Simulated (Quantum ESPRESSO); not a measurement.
# AlGa3N4 (ordered alloy, x = 0.75, cubic ordering, run in its primitive cell, cell built by hand): band edges, effective masses and transport, part 2 of 7

How do electrons and holes move in AlGa3N4 (ordered alloy, x = 0.75, cubic ordering, run in its primitive cell, cell built by hand)? Find the band edges, their curvature and the transport coefficients against doping.

Quantum ESPRESSO 7.5; DFT PBEsol, scalar-relativistic, plane waves, GBRV ultrasoft pseudopotentials.

So far, gap on the ground-state mesh (eV): step 2 (a first look on a coarse mesh) 2.25.

The structure was built from a prototype and need not be the compound's stable phase.

## (3) Relaxation

Band edges move by tens of meV for each per cent of volume, so cell and ions are relaxed before anything is read from the bands.

relax.in reads:

```
&CONTROL
  calculation   = 'vc-relax'
  prefix        = 'x'
  outdir        = './tmp'
  pseudo_dir    = './pseudo'
  tprnfor       = .true.
  tstress       = .true.
  forc_conv_thr = 2.0d-05
  etot_conv_thr = 1.0d-07
  nstep         = 40
/
&SYSTEM
  ibrav       = 0
  nat         = 8
  ntyp        = 3
  ecutwfc     = 45.0
  ecutrho     = 270.0
  occupations = 'fixed'
  nbnd        = 42
/
&ELECTRONS
  conv_thr         = 1.0d-11
  mixing_beta      = 0.7
  electron_maxstep = 100
/
&IONS
/
&CELL
  press_conv_thr = 0.1
/
ATOMIC_SPECIES
 Ga     69.7230  Ga.upf
 Al     26.9815  Al.upf
 N      14.0070  N.upf
CELL_PARAMETERS angstrom
     4.470000000    0.000000000    0.000000000
     0.000000000    4.470000000    0.000000000
     0.000000000    0.000000000    4.470000000
ATOMIC_POSITIONS crystal
 Ga     0.000000000   0.000000000   0.500000000
 Ga     0.000000000   0.500000000   0.000000000
 Ga     0.500000000   0.000000000   0.000000000
 Al     0.500000000   0.500000000   0.500000000
 N      0.250000000   0.250000000   0.750000000
 N      0.250000000   0.750000000   0.250000000
 N      0.750000000   0.250000000   0.250000000
 N      0.750000000   0.750000000   0.750000000
K_POINTS automatic
 6 6 6 0 0 0
```

Launch:

```console
$ OMP_NUM_THREADS=1 mpirun -n 4 pw.x -nk 4 -in relax.in > relax.out
```

The log of the run:

```text
[banner, memory and clock lines left out]
Program PWSCF v.7.5

     Message from routine setup:
     using ibrav=0 with symmetry is DISCOURAGED, use correct ibrav instead

     G-vector sticks info

     bravais-lattice index     =            0
     lattice parameter (alat)  =       8.4471  a.u.
     unit-cell volume          =     602.7250 (a.u.)^3
     number of atoms/cell      =            8
     number of atomic types    =            3
     number of electrons       =        80.00
     number of Kohn-Sham states=           42
     kinetic-energy cutoff     =      45.0000  Ry
     charge density cutoff     =     270.0000  Ry
     scf convergence threshold =      1.0E-11
     mixing beta               =       0.7000
     number of iterations used =            8  plain     mixing
     energy convergence thresh.=      1.0E-07
     force convergence thresh. =      2.0E-05
     press convergence thresh. =      1.0E-01
     Exchange-correlation= SLA  PW   PSX  PSC
                           (   1   4  10   8   0   0   0)
     nstep                     =           40

     celldm(1)=   8.447076  celldm(2)=   0.000000  celldm(3)=   0.000000
     celldm(4)=   0.000000  celldm(5)=   0.000000  celldm(6)=   0.000000

     crystal axes: (cart. coord. in units of alat)
               a(1) = (   1.000000   0.000000   0.000000 )
               a(2) = (   0.000000   1.000000   0.000000 )
               a(3) = (   0.000000   0.000000   1.000000 )

     reciprocal axes: (cart. coord. in units 2 pi/alat)
               b(1) = (  1.000000  0.000000  0.000000 )
               b(2) = (  0.000000  1.000000  0.000000 )
               b(3) = (  0.000000  0.000000  1.000000 )

     PseudoPot. # 1 for Ga read from file:
     ./pseudo/Ga.upf
     Pseudo is Ultrasoft + core correction, Zval = 19.0
     Using radial grid of  871 points,  6 beta functions with:
                l(1) =   0
                l(2) =   0
                l(3) =   1
                l(4) =   1
                l(5) =   2
                l(6) =   2
     Q(r) pseudized with  8 coefficients,  rinner =    1.250   1.250   1.250
                                                       1.250   1.250

     PseudoPot. # 2 for Al read from file:
     ./pseudo/Al.upf
     Pseudo is Ultrasoft + core correction, Zval =  3.0
     Using radial grid of  893 points,  3 beta functions with:
                l(1) =   0
                l(2) =   1
                l(3) =   2
     Q(r) pseudized with  8 coefficients,  rinner =    0.900   0.900   0.900
                                                       0.900   0.900

     PseudoPot. # 3 for N  read from file:
     ./pseudo/N.upf
     Pseudo is Ultrasoft + core correction, Zval =  5.0
     Using radial grid of  729 points,  4 beta functions with:
                l(1) =   0
                l(2) =   0
                l(3) =   1
                l(4) =   1
     Q(r) pseudized with  8 coefficients,  rinner =    0.900   0.900   0.900

     atomic species   valence    mass     pseudopotential
     Ga               19.00    69.72300     Ga( 1.00)
     Al                3.00    26.98150     Al( 1.00)
     N                 5.00    14.00700     N ( 1.00)

     24 Sym. Ops. (no inversion) found

   Cartesian axes

     site n.     atom                  positions (alat units)
         1        Ga     tau(   1) = (   0.0000000   0.0000000   0.5000000  )
         2        Ga     tau(   2) = (   0.0000000   0.5000000   0.0000000  )
         3        Ga     tau(   3) = (   0.5000000   0.0000000   0.0000000  )
         4        Al     tau(   4) = (   0.5000000   0.5000000   0.5000000  )
         5        N      tau(   5) = (   0.2500000   0.2500000   0.7500000  )
         6        N      tau(   6) = (   0.2500000   0.7500000   0.2500000  )
         7        N      tau(   7) = (   0.7500000   0.2500000   0.2500000  )
         8        N      tau(   8) = (   0.7500000   0.7500000   0.7500000  )

     number of k points=    20
                       cart. coord. in units 2pi/alat
        k(    1) = (   0.0000000   0.0000000   0.0000000), wk =   0.0092593
        k(    2) = (   0.0000000   0.0000000   0.1666667), wk =   0.0555556
        k(    3) = (   0.0000000   0.0000000   0.3333333), wk =   0.0555556
        k(    4) = (   0.0000000   0.0000000  -0.5000000), wk =   0.0277778
        k(    5) = (   0.0000000   0.1666667   0.1666667), wk =   0.1111111
        k(    6) = (   0.0000000   0.1666667   0.3333333), wk =   0.2222222
        k(    7) = (   0.0000000   0.1666667  -0.5000000), wk =   0.1111111
        k(    8) = (   0.0000000   0.3333333   0.3333333), wk =   0.1111111
        k(    9) = (   0.0000000   0.3333333  -0.5000000), wk =   0.1111111
        k(   10) = (   0.0000000  -0.5000000  -0.5000000), wk =   0.0277778
        k(   11) = (   0.1666667   0.1666667   0.1666667), wk =   0.0740741
        k(   12) = (   0.1666667   0.1666667   0.3333333), wk =   0.2222222
        k(   13) = (   0.1666667   0.1666667  -0.5000000), wk =   0.1111111
        k(   14) = (   0.1666667   0.3333333   0.3333333), wk =   0.2222222
        k(   15) = (   0.1666667   0.3333333  -0.5000000), wk =   0.2222222
        k(   16) = (   0.1666667  -0.5000000  -0.5000000), wk =   0.0555556
[...]
Dense  grid:    45025 G-vectors     FFT dimensions: (  45,  45,  45)

     Smooth grid:    24573 G-vectors     FFT dimensions: (  40,  40,  40)

     Initial potential from superposition of free atoms

     starting charge      76.9976, renormalised to      80.0000
     Starting wfcs are   56 randomized atomic wfcs

     per-process dynamical memory:    53.2 Mb

     Self-consistent Calculation

     iteration #  1     ecut=    45.00 Ry     beta= 0.70
     Davidson diagonalization with overlap
     ethr =  1.00E-02,  avg # of iterations =  2.3

     total energy              =   -1324.74916085 Ry
     estimated scf accuracy    <      13.05510279 Ry

     iteration #  2     ecut=    45.00 Ry     beta= 0.70
     Davidson diagonalization with overlap
     ethr =  1.00E-02,  avg # of iterations =  3.0

     total energy              =   -1330.61623438 Ry
     estimated scf accuracy    <      12.58807648 Ry

     iteration #  3     ecut=    45.00 Ry     beta= 0.70
     Davidson diagonalization with overlap
     ethr =  1.00E-02,  avg # of iterations =  2.0

     total energy              =   -1332.43777402 Ry
     estimated scf accuracy    <       0.46939790 Ry

     iteration #  4     ecut=    45.00 Ry     beta= 0.70
     Davidson diagonalization with overlap
     ethr =  5.87E-04,  avg # of iterations =  2.0

     total energy              =   -1332.44691519 Ry
[...]
24 Sym. Ops. (no inversion) found

   Cartesian axes

     site n.     atom                  positions (alat units)
         1        Ga     tau(   1) = (   0.0000000   0.0000000   0.4996191  )
         2        Ga     tau(   2) = (   0.0000000   0.4996191   0.0000000  )
         3        Ga     tau(   3) = (   0.4996191   0.0000000   0.0000000  )
         4        Al     tau(   4) = (   0.4996191   0.4996191   0.4996191  )
         5        N      tau(   5) = (   0.2548859   0.2548859   0.7443524  )
         6        N      tau(   6) = (   0.2548859   0.7443524   0.2548859  )
         7        N      tau(   7) = (   0.7443524   0.2548859   0.2548859  )
         8        N      tau(   8) = (   0.7443524   0.7443524   0.7443524  )

     number of k points=    20
                       cart. coord. in units 2pi/alat
[...]
k(   13) = (   0.1667937   0.1667937  -0.5003812), wk =   0.1111111
        k(   14) = (   0.1667937   0.3335874   0.3335874), wk =   0.2222222
        k(   15) = (   0.1667937   0.3335874  -0.5003812), wk =   0.2222222
        k(   16) = (   0.1667937  -0.5003812  -0.5003812), wk =   0.0555556
        k(   17) = (   0.3335874   0.3335874   0.3335874), wk =   0.0740741
        k(   18) = (   0.3335874   0.3335874  -0.5003812), wk =   0.1111111
        k(   19) = (   0.3335874  -0.5003812  -0.5003812), wk =   0.0555556
        k(   20) = (  -0.5003812  -0.5003812  -0.5003812), wk =   0.0092593

     Dense  grid:    45025 G-vectors     FFT dimensions: (  45,  45,  45)

     Smooth grid:    24405 G-vectors     FFT dimensions: (  40,  40,  40)

     Initial potential from superposition of free atoms

     starting charge      76.9976, renormalised to      80.0000
     Starting wfcs are   56 randomized atomic wfcs

     per-process dynamical memory:    73.5 Mb

     Self-consistent Calculation

[...]
c_bands:  1 eigenvalues not converged
[...]
total energy              =   -1332.47393716 Ry
[...]
iteration #  9     ecut=    45.00 Ry     beta= 0.70
     Davidson diagonalization with overlap
     ethr =  3.47E-09,  avg # of iterations =  5.7

     total energy              =   -1332.47393998 Ry
     estimated scf accuracy    <       0.00000046 Ry

     iteration # 10     ecut=    45.00 Ry     beta= 0.70
     Davidson diagonalization with overlap
     ethr =  5.75E-10,  avg # of iterations =  2.0

     total energy              =   -1332.47393996 Ry
     estimated scf accuracy    <       0.00000014 Ry

     iteration # 11     ecut=    45.00 Ry     beta= 0.70
     Davidson diagonalization with overlap
     ethr =  1.76E-10,  avg # of iterations =  2.2

     total energy              =   -1332.47394000 Ry
     estimated scf accuracy    <          4.9E-09 Ry

     iteration # 12     ecut=    45.00 Ry     beta= 0.70
     Davidson diagonalization with overlap
     ethr =  6.12E-12,  avg # of iterations =  2.1

     total energy              =   -1332.47394000 Ry
     estimated scf accuracy    <          1.7E-09 Ry

     iteration # 13     ecut=    45.00 Ry     beta= 0.70
     Davidson diagonalization with overlap
     ethr =  2.10E-12,  avg # of iterations =  2.0

     total energy              =   -1332.47394000 Ry
     estimated scf accuracy    <          3.2E-10 Ry

     iteration # 14     ecut=    45.00 Ry     beta= 0.70
     Davidson diagonalization with overlap
     ethr =  3.97E-13,  avg # of iterations =  2.5

     total energy              =   -1332.47394000 Ry
     estimated scf accuracy    <          3.7E-12 Ry

     iteration # 15     ecut=    45.00 Ry     beta= 0.70
     Davidson diagonalization with overlap
     ethr =  1.00E-13,  avg # of iterations =  2.4

     total energy              =   -1332.47394000 Ry
     estimated scf accuracy    <          3.0E-12 Ry

     iteration # 16     ecut=    45.00 Ry     beta= 0.70
     Davidson diagonalization with overlap
     ethr =  1.00E-13,  avg # of iterations =  1.0

     End of self-consistent calculation

[...]
k = 0.0000 0.0000 0.3336 (  3062 PWs)   bands (ev):

[...]
k = 0.0000 0.0000-0.5004 (  3026 PWs)   bands (ev):

[...]
k = 0.0000 0.1668 0.1668 (  3057 PWs)   bands (ev):

[...]
k = 0.0000 0.1668 0.3336 (  3065 PWs)   bands (ev):

[...]
k = 0.0000 0.1668-0.5004 (  3044 PWs)   bands (ev):

[...]
k = 0.0000 0.3336 0.3336 (  3045 PWs)   bands (ev):

[...]
k = 0.0000 0.3336-0.5004 (  3062 PWs)   bands (ev):

[...]
k = 0.0000-0.5004-0.5004 (  3048 PWs)   bands (ev):

[...]
k = 0.1668 0.1668 0.1668 (  3050 PWs)   bands (ev):

[...]
k = 0.1668 0.1668 0.3336 (  3075 PWs)   bands (ev):

[...]
k = 0.1668 0.1668-0.5004 (  3066 PWs)   bands (ev):

[...]
15.1662  15.2420

          k = 0.1668 0.3336 0.3336 (  3065 PWs)   bands (ev):

[...]
14.9048  15.6936

          k = 0.1668 0.3336-0.5004 (  3076 PWs)   bands (ev):

[...]
15.5359  15.7222

          k = 0.1668-0.5004-0.5004 (  3092 PWs)   bands (ev):

[...]
16.0560  16.1185

          k = 0.3336 0.3336 0.3336 (  3085 PWs)   bands (ev):

[...]
14.7893  15.7612

          k = 0.3336 0.3336-0.5004 (  3080 PWs)   bands (ev):

[...]
15.1187  15.3399

          k = 0.3336-0.5004-0.5004 (  3060 PWs)   bands (ev):

[...]
-3.2222  -3.2147  -3.0958  -3.0958  -3.0930  -3.0071  -3.0071  -3.0066
    -2.1796  -2.1606  -2.1606  -1.7442   3.1662   3.1662   3.2013   3.7713
     8.4009   8.4974   8.4974   8.5882   8.9428   8.9428   8.9854   9.1746
    15.1956  15.1969

          k =-0.5004-0.5004-0.5004 (  3112 PWs)   bands (ev):

   -82.4700 -82.4689 -82.4689 -82.4580 -82.4580 -82.4580 -82.4573 -82.4573
   -82.4573  -4.9189  -4.7188  -4.7188  -4.7188  -3.2874  -3.2874  -3.2874
    -3.2163  -3.2163  -3.0925  -3.0925  -3.0925  -2.9931  -2.9931  -2.9931
    -2.1141  -2.1141  -2.1141  -1.6502   2.8606   2.8606   2.8606   3.4690
     8.8215   8.8215   8.8215   9.0692   9.0692   9.1349   9.1349   9.1349
    14.7528  14.7528

     highest occupied, lowest unoccupied level (ev):     9.8273   12.1338

!    total energy              =   -1332.47394000 Ry
     estimated scf accuracy    <          9.0E-14 Ry

     The total energy is the sum of the following terms:
     one-electron contribution =   -1099.58270243 Ry
     hartree contribution      =     591.50885160 Ry
     xc contribution           =    -170.20782346 Ry
     ewald contribution        =    -654.19226571 Ry

     convergence has been achieved in  16 iterations

     Forces acting on atoms (cartesian axes, Ry/au):

     atom    1 type  1   force =     0.00000000    0.00000000    0.00000000
     atom    2 type  1   force =     0.00000000    0.00000000    0.00000000
     atom    3 type  1   force =     0.00000000    0.00000000    0.00000000
     atom    4 type  2   force =     0.00000000    0.00000000    0.00000000
     atom    5 type  3   force =     0.00001416    0.00001416   -0.00001416
     atom    6 type  3   force =     0.00001416   -0.00001416    0.00001416
     atom    7 type  3   force =    -0.00001416    0.00001416    0.00001416
     atom    8 type  3   force =    -0.00001416   -0.00001416   -0.00001416

     Total force =     0.000049     Total SCF correction =     0.000000

     Computing stress (Cartesian axis) and pressure

          total   stress  (Ry/bohr**3)                   (kbar)     P=       -0.04
  -0.00000024   0.00000000   0.00000000           -0.04        0.00        0.00
   0.00000000  -0.00000024   0.00000000            0.00       -0.04        0.00
   0.00000000   0.00000000  -0.00000024            0.00        0.00       -0.04

     XML data file, charge density, pseudopotentials, collected wavefunctions
```

The job ended after 76 s (4 MPI ranks of Arm Neoverse V2, shared host; peak memory 0.12 GiB).

The steps of the relaxation:

| step | energy less that of the first step (eV) | largest force (eV/Å) | volume (Å³) |
| --- | --- | --- | --- |
| 1 | 0.0000 | 0.9215 | 89.31 |
| 2 | -0.0538 | 0.4911 | 89.23 |
| 3 | -0.0740 | 0.0322 | 89.05 |
| 4 | -0.0741 | 0.0013 | 89.11 |
| 5 | -0.0741 | 0.0006 | 89.11 |
| 6 | -0.0732 | 0.0006 | 89.11 |

| conventional cell, symmetrised | before | after | change |
| --- | --- | --- | --- |
| a (Å) | 4.470 | 4.467 | -0.1 % |
| b (Å) | 4.470 | 4.467 | -0.1 % |
| c (Å) | 4.470 | 4.467 | -0.1 % |
| volume (Å³/atom) | 11.16 | 11.14 | -0.2 % |

The atoms that moved most (Å, as changes of fractional coordinates times the final cell):

| atom | dx | dy | dz | length |
| --- | --- | --- | --- | --- |
| N8 | -0.023 | -0.023 | -0.023 | 0.039 |
| N7 | -0.023 | 0.023 | 0.023 | 0.039 |
| N6 | 0.023 | -0.023 | 0.023 | 0.039 |
| N5 | 0.023 | 0.023 | -0.023 | 0.039 |

Final coordinates:

```cif
data_structure
_symmetry_space_group_name_H-M 'P 1'
_symmetry_Int_Tables_number 1
_cell_length_a 4.4666
_cell_length_b 4.4666
_cell_length_c 4.4666
_cell_angle_alpha 90.000
_cell_angle_beta 90.000
_cell_angle_gamma 90.000
_cell_volume 89.11
loop_
_atom_site_label
_atom_site_type_symbol
_atom_site_fract_x
_atom_site_fract_y
_atom_site_fract_z
_atom_site_occupancy
Ga1 Ga 0.00000 0.00000 0.50000 1
Ga2 Ga 0.00000 0.50000 0.00000 1
Ga3 Ga 0.50000 0.00000 0.00000 1
Al4 Al 0.50000 0.50000 0.50000 1
N5 N 0.25508 0.25508 0.74492 1
N6 N 0.25508 0.74492 0.25508 1
N7 N 0.74492 0.25508 0.25508 1
N8 N 0.74492 0.74492 0.74492 1
```

Numbers from this step:

- free energy: -18129.2315 eV
- energy per atom: -2266.1539 eV
- volume per atom: 11.14 Å³
- pressure: -0.004 GPa
- gap on the ground-state mesh: 2.307 eV

The relaxation ends with a largest force of 6.3e-4 eV/Å.

(Continued in part 3 of 7.)

[Launcher and loader lines and one remark on files are left out of these logs.]

[Logs are printed without paths, hosts, clocks, repeated set-up lines and the standing remarks that a program may print on its own settings, such as how far it seeks lower states.]

[Hosts, paths, dates, database ids (printed as entryN), source tags and the programs' standing remarks are cut or masked in the printed files.]
